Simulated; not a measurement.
Entries from a set of simulations; values are calculated unless marked as measured.

A hypothetical structure for Sc3BRu. The structure is cubic, space group Pm-3m (No. 221). The conventional cell has a = 4.531 Å, b = 4.531 Å, c = 4.531 Å, α = 90.00°, β = 90.00°, γ = 90.00°. Ru has 12 Sc at 3.20 Å nearest. Nearest to Sc lie 2 B at 2.27 Å and 8 Sc at 3.20 Å and 4 Ru at 3.20 Å. Nearest to B lie 6 Sc at 2.27 Å. Farther neighbours are not listed. The calculation used DFT, PBE, plane-wave PAW, files of the set soft_1, scalar-relativistic, no spin, cell and ions relaxed at zero pressure; PAW set soft_1, with cutoff 420 eV, 6×6×6 k-mesh, Fermi-Dirac occupations, smearing width 0.05 eV, PAW set soft 1. The space group, relaxed is Pm-3m, the conventional cell is a = 4.531, b = 4.531, c = 4.531 Å; α = 90.0°, β = 90.0°, γ = 90.0° and the volume per atom is 18.61 Å³ (guess 17.24). It took 1 run, 3.7 s in all on 4 threads of Arm Neoverse V2, shared host (the runs of this entry). Sc3BRu relaxes to Pm-3m with a = 4.531, b = 4.531 and c = 4.531 Å. The guessed volume was 7 % too small. The runs have no spin, and magnetism wasn't tested.

```
Ru Sc B
1.0
     4.53146    0.00000    0.00000
     0.00000    4.53146    0.00000
     0.00000    0.00000    4.53146
Ru Sc B
1 3 1
Cartesian
  0.0000 0.0000 0.0000
  2.2657 2.2657 0.0000
  2.2657 0.0000 2.2657
  0.0000 2.2657 2.2657
  2.2657 2.2657 2.2657
```

[Logs are printed without paths, hosts, clocks, repeated set-up lines and the standing remarks that a program may print on its own settings, such as how far it seeks lower states.]

[Hosts, paths, dates, database ids (printed as entryN), source tags and the programs' standing remarks are cut or masked in the printed files.]
